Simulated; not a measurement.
**The Hf2CO2 MXene monolayer under a gate**

Wanted: Fermi level and gate voltage of the Hf2CO2 MXene monolayer as it is charged.

Main program and level: unnamed code; plane-wave DFT, PBE-D3(BJ), built-in PAW, in the first sound run; inputs show where later runs differ.

## Step 1: Set-up

The cell holds 5 atoms: 2 O, 2 Hf and 1 C. Its edges and angles: a = 3.289 Å, b = 3.289 Å, c = 40.953 Å, α = 90.0°, β = 90.0°, γ = 120.0°. Vacuum lies along c.

## Step 2: Relaxation

The starting cell is a guess, so the in-plane lattice and the atoms are relaxed first, with the slab cut off from its images along the normal.

File input.yaml:

```yaml
crystal:
  lattice:
    - [3.289, 0.0, 0.0]
    - [-1.6445, 2.848357553, 0.0]
    - [0.0, 0.0, 40.9529467957]
  atoms:
    - { symbol: O, position: [0.3333333333, 0.6666666667, 0.4395288107] }
    - { symbol: Hf, position: [0.6666666667, 0.3333333333, 0.4683111504] }
    - { symbol: C, position: [0.0, 0.0, 0.5] }
    - { symbol: Hf, position: [0.3333333333, 0.6666666667, 0.5316888496] }
    - { symbol: O, position: [0.6666666667, 0.3333333333, 0.5604711893] }
  periodic: [true, true, false]
kpoints:
  mp_grid: { grid: [12, 12, 1] }
hamiltonian:
  xc: pbe
  dispersion: d3bj
scf:
  occupations: { method: fermi_dirac, width: 0.05 }
  convergence: { dr2_threshold: 1.0e-09 }
relax:
  f_tol: 0.004
  max_steps: 90
  cell: {}
output:
  write_potential: true
  write_density: true
  volumetric_format: npy
```

Run with:

```
$ dft run input.yaml --threads 4 --pin off --max-ram 6144MiB --backend cpu --events-out ev --progress --plain --runs-dir out
```

Numbers of over 12 decimals in the logs are rounded to 6 here.

What it wrote:

```text
Warning: relax.cell: scf.convergence.dr2_threshold = 1e-9 eV is looser than the 2.23622978781e-10 eV advised for a relaxation that steers and ends on the stress (1e-10 eV for each atom of the cell: 5, times the square of relax.cell.stress_2d_tol = 0.05 N/m over 15.0 Å (the atoms' height at the walk's start and 5 Å past either face), 3.344e-2 GPa, over a crystal's default 0.05). What an SCF threshold leaves in a stress goes as its square root, and in the free energy as the threshold itself, and one threshold admits the most on a small cell: [figures from the program's tests cut] Set scf.convergence.dr2_threshold to 2.23622978781e-10 eV or tighter. [rest of the remark cut]
Engine: dft, aarch64-unknown-linux-gnu
Pseudopotentials: kind: paw
Pseudopotential: O, paw, valence charge 6, recommended cutoff 420 eV (normal), O.paw
Pseudopotential: Hf, paw, valence charge 26, recommended cutoff 420 eV (normal), Hf.paw
Pseudopotential: C, paw, valence charge 4, recommended cutoff 420 eV (normal), C.paw
Functional definition: PBE
  parameter kappa = 0.804
  parameter beta = 0.066725
  exchange = pbe_x(kappa = kappa, mu = beta*pi^2/3)
  correlation = pbe_c(beta = beta)
Crystal: 5 atoms, lattice volume = 383.657 Å³
Basis set: ecut = 420 eV, 7625 PW (Γ), exchange–correlation on 48×48×576 points (8 copies of the dense FFT grid, shifted against one another)
Bands: 41, of which v1, the nominal top of the filled ones, is band 34 counted from 1 (33 counted from 0)
Symmetry: 12 space group operations
Space group: P-3m1 (ITA 164), of the structure as read, at distance tolerance 7.3e-5 Å
k-points: 19 of 144
Non-local potential: O, projectors of the file, l = 0: 2, l = 1: 2, l = 2: 1
Non-local potential: Hf, projectors of the file, l = 0: 3, l = 1: 2, l = 2: 2, l = 3: 3
Non-local potential: C, projectors of the file, l = 0: 2, l = 1: 2, l = 2: 1
PAW form: soft (Blöchl's): semilocal exchange-correlation on the pseudo side does not see the compensation charge
PAW one-centre angular grid: O, 110 points (default); XC on 64 Gauss nodes
PAW one-centre angular grid: Hf, 590 points (default); XC on 64 Gauss nodes
PAW one-centre angular grid: C, 110 points (default); XC on 64 Gauss nodes
Initial density: superposition of atomic densities (neutral atoms: chi_scale 0, normalization atom), corrected by the library's trained network
Initial wavefunctions: pseudopotential atomic-orbital guess
Functional: x = pbe(κ = 0.804, μ = 0.219515), c = pbe(β = 0.066725)
SCF iter   1: F=—  HF=-32834.897999 eV  |F-HF|=—  |Δ(HF+E_count)|=         —  Δρ=2.38e-3  dr2=2.80e-2  ethr=1.77e-3  ⟨swp⟩=12.4  Hψ=4746  notcnv=0  defer=10
preconditioner: auto → Resta (q_TF=auto, 2.045 Å⁻¹)  ε∞=1.8  [insulator: Δε(μ)=0.844 eV  Ē_g=17.239 eV  σ=0.050 eV  W_gap=1.00  n_scr=26 (ndim 8)  ℏωp=15.2 eV  f_vac=0.814  D(μ)=0.00/eV (n_scr^D=0)  ε∞_Penn≈1.8  vacuum switching on, ρ_ref=2.2e-2 e/Å³]
SCF iter   2: F=—  HF=-32834.892634 eV  |F-HF|=—  |Δ(HF+E_count)|=   5.37e-3  Δρ=1.16e-3  dr2=6.28e-3  ethr=4.12e-5  ⟨swp⟩=3.7  Hψ=2136  notcnv=0  defer=28
SCF iter   3: F=—  HF=-32834.892294 eV  |F-HF|=—  |Δ(HF+E_count)|=   3.40e-4  Δρ=7.50e-4  dr2=3.54e-3  ethr=9.23e-6  ⟨swp⟩=3.1  Hψ=1677  notcnv=0  defer=28
SCF iter   4: F=—  HF=-32834.892038 eV  |F-HF|=—  |Δ(HF+E_count)|=   2.56e-4  Δρ=4.18e-4  dr2=8.39e-4  ethr=5.20e-6  ⟨swp⟩=2.8  Hψ=1450  notcnv=0  defer=28
SCF iter   5: F=—  HF=-32834.891952 eV  |F-HF|=—  |Δ(HF+E_count)|=   8.52e-5  Δρ=1.11e-4  dr2=3.10e-5  ethr=1.23e-6  ⟨swp⟩=3.2  Hψ=1450  notcnv=0  defer=28
SCF iter   6: F=—  HF=-32834.892052 eV  |F-HF|=—  |Δ(HF+E_count)|=   9.99e-5  Δρ=3.88e-5  dr2=4.54e-6  ethr=4.56e-8  ⟨swp⟩=3.4  Hψ=1869  notcnv=0  defer=28
SCF iter   7: F=—  HF=-32834.892045 eV  |F-HF|=—  |Δ(HF+E_count)|=   7.32e-6  Δρ=1.14e-5  dr2=3.32e-7  ethr=6.67e-9  ⟨swp⟩=3.1  Hψ=1753  notcnv=0  defer=28
SCF iter   8: F=—  HF=-32834.892045 eV  |F-HF|=—  |Δ(HF+E_count)|=   2.19e-7  Δρ=3.02e-6  dr2=1.98e-8  ethr=4.89e-10  ⟨swp⟩=3.5  Hψ=1796  notcnv=0  defer=28
SCF iter   9: F=-32834.892045 eV  HF=-32834.892045 eV  |F-HF|=4.45e-9  |Δ(HF+E_count)|=   6.60e-8  Δρ=5.78e-7  dr2=6.50e-10  ethr=1.47e-12  ⟨swp⟩=12.1  Hψ=9026  notcnv=0
SCF 1 converged in 9 iterations: F = -32834.892045 eV  dr2 = 6.50e-10
  greatest PAW one-centre occupation: 0.999 electrons in one spin orbital (limit 2), on the Hf atom at site 3 (counted from 0), in its partial waves of l = 0
relax step   1: F+E_penalty+E_count = -32834.89204524 eV  Δ(F+E_penalty+E_count) = +0.000e0 eV  max|allowed force component| = 4.495e0 eV/Å  Δτ_max = 0.0000 Å  P = -8.105 N/m  Ω = 383.657 Å³  fix = [c, alpha, beta]  reactions: c -0.000 N/m  (9 SCF iters, accepted)
Crystal: 5 atoms, lattice volume = 379.536 Å³
Basis set: ecut = 420 eV, 7553 PW (Γ), exchange–correlation on 48×48×576 points (8 copies of the dense FFT grid, shifted against one another)
Initial density: handed on by an earlier stage of this run
Initial wavefunctions: those handed on with the density
iter 1 solved again at ethr=1.93e-3 eV; its pass at ethr=3.10e-3 eV (dr2=1.31e0 eV) is discarded
SCF iter   1: F=—  HF=-32835.885294 eV  |F-HF|=—  |Δ(HF+E_count)|=         —  Δρ=1.42e-2  dr2=1.31e0  ethr=1.93e-3  ⟨swp⟩=1.8  Hψ=5484  notcnv=0
preconditioner: auto → Resta (q_TF=auto, 2.048 Å⁻¹)  ε∞=1.7  [insulator: Δε(μ)=0.951 eV  Ē_g=17.655 eV  σ=0.050 eV  W_gap=1.00  n_scr=26 (ndim 8)  ℏωp=15.2 eV  f_vac=0.811  D(μ)=0.00/eV (n_scr^D=0)  ε∞_Penn≈1.7  vacuum switching on, ρ_ref=2.3e-2 e/Å³]
SCF iter   2: F=—  HF=-32835.481844 eV  |F-HF|=—  |Δ(HF+E_count)|=   4.03e-1  Δρ=5.91e-3  dr2=1.17e-1  ethr=1.93e-3  ⟨swp⟩=4.4  Hψ=2112  notcnv=0  defer=7
SCF iter   3: F=—  HF=-32835.459344 eV  |F-HF|=—  |Δ(HF+E_count)|=   2.25e-2  Δρ=2.52e-3  dr2=3.39e-2  ethr=1.73e-4  ⟨swp⟩=4.4  Hψ=1838  notcnv=0  defer=21
SCF iter   4: F=—  HF=-32835.455946 eV  |F-HF|=—  |Δ(HF+E_count)|=   3.40e-3  Δρ=1.22e-3  dr2=5.78e-3  ethr=4.98e-5  ⟨swp⟩=3.0  Hψ=1492  notcnv=0  defer=23
SCF iter   5: F=—  HF=-32835.455934 eV  |F-HF|=—  |Δ(HF+E_count)|=   1.20e-5  Δρ=6.08e-4  dr2=9.58e-4  ethr=8.50e-6  ⟨swp⟩=2.9  Hψ=1615  notcnv=0  defer=25
SCF iter   6: F=—  HF=-32835.456048 eV  |F-HF|=—  |Δ(HF+E_count)|=   1.14e-4  Δρ=2.31e-4  dr2=1.39e-4  ethr=1.41e-6  ⟨swp⟩=3.3  Hψ=1628  notcnv=0  defer=24
SCF iter   7: F=—  HF=-32835.456075 eV  |F-HF|=—  |Δ(HF+E_count)|=   2.70e-5  Δρ=7.21e-5  dr2=1.18e-5  ethr=2.05e-7  ⟨swp⟩=2.9  Hψ=1765  notcnv=0  defer=24
SCF iter   8: F=—  HF=-32835.456104 eV  |F-HF|=—  |Δ(HF+E_count)|=   2.97e-5  Δρ=2.54e-5  dr2=1.28e-6  ethr=1.74e-8  ⟨swp⟩=3.2  Hψ=1818  notcnv=0  defer=24
[...]
SCF iter  10: F=-32835.764606 eV  HF=-32835.764606 eV  |F-HF|=0.00e0  |Δ(HF+E_count)|=   8.58e-9  Δρ=3.34e-7  dr2=2.35e-10  ethr=1.47e-12  ⟨swp⟩=13.2  Hψ=7397  notcnv=0
SCF 3 converged in 10 iterations: F = -32835.764606 eV  dr2 = 2.35e-10
relax step   3: F+E_penalty+E_count = -32835.76460581 eV  Δ(F+E_penalty+E_count) = -3.085e-1 eV  max|allowed force component| = 2.584e-1 eV/Å  Δτ_max = 0.1429 Å  P = -4.456 N/m  Ω = 389.256 Å³  energy of the carried Pulay correction = -3.119e-3 eV  fix = [c, alpha, beta]  reactions: c -0.000 N/m  (10 SCF iters, accepted)
[...]
relax step   4: F+E_penalty+E_count = -32835.79884864 eV  Δ(F+E_penalty+E_count) = -3.424e-2 eV  max|allowed force component| = 6.882e-1 eV/Å  Δτ_max = 0.1359 Å  P = -0.396 N/m  Ω = 373.595 Å³  energy of the carried Pulay correction = +5.721e-3 eV  fix = [c, alpha, beta]  reactions: c -0.000 N/m  (11 SCF iters, accepted)
[...]
relax step   5: F+E_penalty+E_count = -32835.83661638 eV  Δ(F+E_penalty+E_count) = -3.777e-2 eV  max|allowed force component| = 6.847e-2 eV/Å  Δτ_max = 0.0600 Å  P = -0.071 N/m  Ω = 376.803 Å³  energy of the carried Pulay correction = +3.881e-3 eV  fix = [c, alpha, beta]  reactions: c -0.000 N/m  (10 SCF iters, accepted)
[...]
relax step   6: F+E_penalty+E_count = -32835.83681114 eV  Δ(F+E_penalty+E_count) = -1.948e-4 eV  max|allowed force component| = 1.309e-2 eV/Å  Δτ_max = 0.0074 Å  P = +0.006 N/m  Ω = 377.154 Å³  energy of the carried Pulay correction = +3.680e-3 eV  fix = [c, alpha, beta]  reactions: c +0.000 N/m  (7 SCF iters, accepted)
[...]
relax step   7: F+E_penalty+E_count = -32835.83683837 eV  Δ(F+E_penalty+E_count) = -2.723e-5 eV  max|allowed force component| = 9.616e-4 eV/Å  Δτ_max = 0.0005 Å  P = -0.001 N/m  Ω = 377.120 Å³  energy of the carried Pulay correction = +3.700e-3 eV  fix = [c, alpha, beta]  reactions: c -0.000 N/m  (6 SCF iters, accepted)
[...]
relax step   8: F+E_penalty+E_count = -32835.83364775 eV  Δ(F+E_penalty+E_count) = +3.191e-3 eV  max|allowed force component| = 1.747e-3 eV/Å  Δτ_max = 0.0000 Å  P = -0.074 N/m  Ω = 377.120 Å³  fix = [c, alpha, beta]  reactions: c -0.000 N/m  stress off target by 7.42e-2 N/m on what of the cell is left free  SCF on the basis re-selected at this cell (its energy is not comparable with the rows above)  (6 SCF iters)
[...]
relax step   9: F+E_penalty+E_count = -32835.83375075 eV  Δ(F+E_penalty+E_count) = -1.030e-4 eV  max|allowed force component| = 4.751e-4 eV/Å  Δτ_max = 0.0004 Å  P = +0.008 N/m  Ω = 376.953 Å³  energy of the carried Pulay correction = +9.447e-5 eV  fix = [c, alpha, beta]  reactions: c +0.000 N/m  (6 SCF iters, accepted)
iter 1 solved again at ethr=6.99e-8 eV; its pass at ethr=3.10e-3 eV (dr2=4.75e-5 eV) is discarded
SCF iter   1: F=—  HF=-32835.833619 eV  |F-HF|=—  |Δ(HF+E_count)|=         —  Δρ=2.22e-6  dr2=3.94e-9  ethr=6.99e-8  ⟨swp⟩=7.1  Hψ=9012  notcnv=0
eigensolver tolerance schedule: the retry pair's looser diagonalisation over-reported the residual by 12052.47 of it (diagonalisation noise at 0.37 of the residual, at the tolerance the schedule requests for it); recorded, not acted on — ethr = c·dr2/N_el stays at c = 1.0e-1
preconditioner: auto → Resta (q_TF=auto, 2.051 Å⁻¹)  ε∞=1.8  [insulator: Δε(μ)=0.969 eV  Ē_g=17.515 eV  σ=0.050 eV  W_gap=1.00  n_scr=26 (ndim 8)  ℏωp=15.3 eV  f_vac=0.819  D(μ)=0.00/eV (n_scr^D=0)  ε∞_Penn≈1.8  vacuum switching on, ρ_ref=2.2e-2 e/Å³]
SCF iter   2: F=—  HF=-32835.833623 eV  |F-HF|=—  |Δ(HF+E_count)|=   4.27e-6  Δρ=1.06e-6  dr2=1.44e-9  ethr=5.80e-12  ⟨swp⟩=6.8  Hψ=3788  notcnv=0
SCF iter   3: F=-32835.833623 eV  HF=-32835.833623 eV  |F-HF|=5.17e-10  |Δ(HF+E_count)|=   1.14e-9  Δρ=5.62e-7  dr2=3.55e-10  ethr=1.47e-12  ⟨swp⟩=21.4  Hψ=8479  notcnv=0
SCF 10 converged in 3 iterations: F = -32835.833623 eV  dr2 = 3.55e-10
relax step  10: F+E_penalty+E_count = -32835.83362288 eV  Δ(F+E_penalty+E_count) = +1.279e-4 eV  max|allowed force component| = 4.582e-4 eV/Å  Δτ_max = 0.0000 Å  P = +0.007 N/m  Ω = 376.953 Å³  fix = [c, alpha, beta]  reactions: c +0.000 N/m  stress off target by 7.32e-3 N/m on what of the cell is left free  SCF on the basis re-selected at this cell (its energy is not comparable with the rows above)  (3 SCF iters)
basis re-selected at this cell: Δ(F+E_penalty+E_count) = +1.279e-4 eV, ΔP = -0.001 N/m vs the last step (what re-selecting the basis moved, of the pressure what is left beyond the Pulay correction that the steps carried, after the strain that the cell walked since its last selection, with what the two solves' SCF thresholds leave and, on support functions, any second-order correction that the steps lacked; it is no m [...]
WARN: The output density's exchange-correlation potential varies sharply where the density is thin. Do not read a vacuum level from v_tot or v_xc, or from such a field of the output density. On a cell that repeats whose density bears no net charge and no dipole along the vacuum's axis use v_es (v_loc + v_h of the components); under efield.dipole_correction with no amplitude use v_es + v_field, which holds any externa [...]
SCF converged after 3 iterations
Free energy (F): -32835.833623 eV
Harris-Foulkes:  -32835.833623 eV  (|F-HF|=5.17e-10)
Internal energy: -32835.833620 eV  (E = F + TS)
E sigma→0 (E₀):  -32835.833621 eV
Entropy (-TS):   -0.000003 eV (-0.001 meV/atom)
Fermi energy:    -4.905716 eV
--- Per-component energies (eV) ---
  E_band       = -1461.889534
  E_kinetic    = 1282.420243
  E_local      = -392362.937779  (includes V_loc(G=0)·N_el)
  E_nonlocal   = -2363.998662
  E_hartree    = 194997.042957
  E_xc         = -796.234763
  E_vxc        = -780.965652  (∫ρ·V_xc dr)
  E_paw        = -14270.040941  (= ΣΔE_a)
  E_vpaw       = 2769.505737  (= ΣTr[D̂ρ^β])
  E_aug_tail   = 0.004901  (compensation charges beyond the density's cutoff)
  E_ewald      = 180678.838006
  E_disp       = -0.927582  (pairwise vdW)
  E_smearing   = -0.000003  (= −TS)
  E_closure    = 0.000000  (closes the sum)
  Σ components = -32835.833623   (vs F -32835.833623, Δ=0.00e0)
--- Forces (eV/Å), atoms counted from 1 ---
  atom   1  O      0.00000000     0.00000000    -0.00045818
  atom   2  Hf     0.00000000     0.00000000     0.00015869
  atom   3  C      0.00000000     0.00000000     0.00000000
  atom   4  Hf     0.00000000    -0.00000000    -0.00015869
  atom   5  O      0.00000000    -0.00000000     0.00045818
  max |Σ_I F_I| component: 0.00e0 eV/Å
--- 2D stress c σ (N/m, compression-positive) ---
        0.007317      -0.000000       0.000000
        0.000000       0.007317       0.000000
        0.000000       0.000000       0.000000
  P = ½ c Tr σ = 0.0073 N/m
--- Band table (eV; the first three rows and the last of 19) ---
  k-point 0: bands = [... 30 lower, -9.6389, -6.7614, -5.3692, -5.3692, -3.1045, -3.1045, -2.7631, -1.4332, ... 3 higher]
  k-point 1: bands = [... 30 lower, -9.5111, -6.6056, -5.9622, -5.6244, -3.1753, -2.7863, -2.6158, -1.3776, ... 3 higher]
  k-point 2: bands = [... 30 lower, -9.2719, -7.0677, -6.3954, -6.0766, -3.5608, -2.2103, -2.1949, -1.3355, ... 3 higher]
  k-point 18: bands = [... 30 lower, -9.2500, -7.8586, -7.8152, -7.8152, -2.7662, -1.7629, -1.7629, -0.8398, ... 3 higher]
  the weakly bound empty levels are not read free of the cell's end (no_gap_told)
--- Relaxed structure (8 steps of the walk, 8 accepted, 2 SCFs on fresh bases) ---
  F+E_penalty+E_count = -32835.83362288 eV   max|allowed force component| = 4.582e-4 eV/Å   (the final SCF, on the basis selected at the relaxed cell)
  cell:  # Å, volume = 376.9528 Å³
    - [3.260135, 0.0, 0]
    - [-1.630068, 2.823360, 0]
    - [0, 0, 40.9529467957]
  atoms:
    - { symbol: O, position: [0.333333, 0.666667, 0.443470] }
    - { symbol: Hf, position: [0.666667, 0.333333, 0.466394] }
    - { symbol: C, position: [0, 0, 0.5] }
    - { symbol: Hf, position: [0.333333, 0.666667, 0.533606] }
    - { symbol: O, position: [0.666667, 0.333333, 0.556530] }
```

The job ended after 61 s (4 threads of Arm Neoverse V1, shared host; peak memory 0.89 GiB; 4 min of CPU time).

Relaxation path:

| step | energy less that of the first step (eV) | largest force component (eV/Å) | volume (Å³) |
| --- | --- | --- | --- |
| 1 | 0.0000 | 4.4949 | 383.66 |
| 2 | -0.5641 | 3.3115 | 379.54 |
| 3 | -0.8726 | 0.2584 | 389.26 |
| 4 | -0.9068 | 0.6882 | 373.60 |
| 5 | -0.9446 | 0.0685 | 376.80 |
| 6 | -0.9448 | 0.0131 | 377.15 |
| 7 | -0.9448 | 0.0010 | 377.12 |
| 8* | -0.9416 | 0.0017 | 377.12 |
| 9 | -0.9417 | 0.0005 | 376.95 |
| 10* | -0.9416 | 0.0005 | 376.95 |

Relaxation steps marked * repeat the geometry before them on a plane-wave basis chosen anew for their cell, so energy and pressure can jump there.

The run keeps the 12 symmetry operations that it works with, so distortions that break them were not tested.

| cell as run | before | after | change |
| --- | --- | --- | --- |
| a (Å) | 3.289 | 3.260 | -0.9 % |
| b (Å) | 3.289 | 3.260 | -0.9 % |

The atoms that moved most (Å, along periodic axes as changes of fractional coordinates times the final cell, across vacuum about the mean position):

| atom | dx | dy | dz | length |
| --- | --- | --- | --- | --- |
| O5 | 0.000 | 0.000 | -0.161 | 0.161 |
| O1 | 0.000 | 0.000 | 0.161 | 0.161 |
| Hf4 | 0.000 | 0.000 | 0.078 | 0.078 |
| Hf2 | 0.000 | 0.000 | -0.078 | 0.078 |

Final coordinates:

```cif
data_structure
_symmetry_space_group_name_H-M 'P 1'
_symmetry_Int_Tables_number 1
_cell_length_a 3.2601
_cell_length_b 3.2601
_cell_length_c 40.9529
_cell_angle_alpha 90.000
_cell_angle_beta 90.000
_cell_angle_gamma 120.000
_cell_volume 376.95
loop_
_atom_site_label
_atom_site_type_symbol
_atom_site_fract_x
_atom_site_fract_y
_atom_site_fract_z
_atom_site_occupancy
O1 O 0.33333 0.66667 0.44347 1
Hf2 Hf 0.66667 0.33333 0.46639 1
C3 C 0.00000 0.00000 0.50000 1
Hf4 Hf 0.33333 0.66667 0.53361 1
O5 O 0.66667 0.33333 0.55653 1
```

The lattice constant a goes from 3.289 to 3.260 Å.

(Continued in part 2 of 3.)

[Logs are printed without paths, hosts, clocks, repeated set-up lines and the standing remarks that a program may print on its own settings, such as how far it seeks lower states.]

[Hosts, paths, dates, database ids (printed as entryN), source tags and the programs' standing remarks are cut or masked in the printed files.]

[Maps of the electrostatic potential energy from the program leave out the sawtooth potential of an applied field or a dipole correction, so their vacuum need not be flat; planar profiles and work functions include it.]
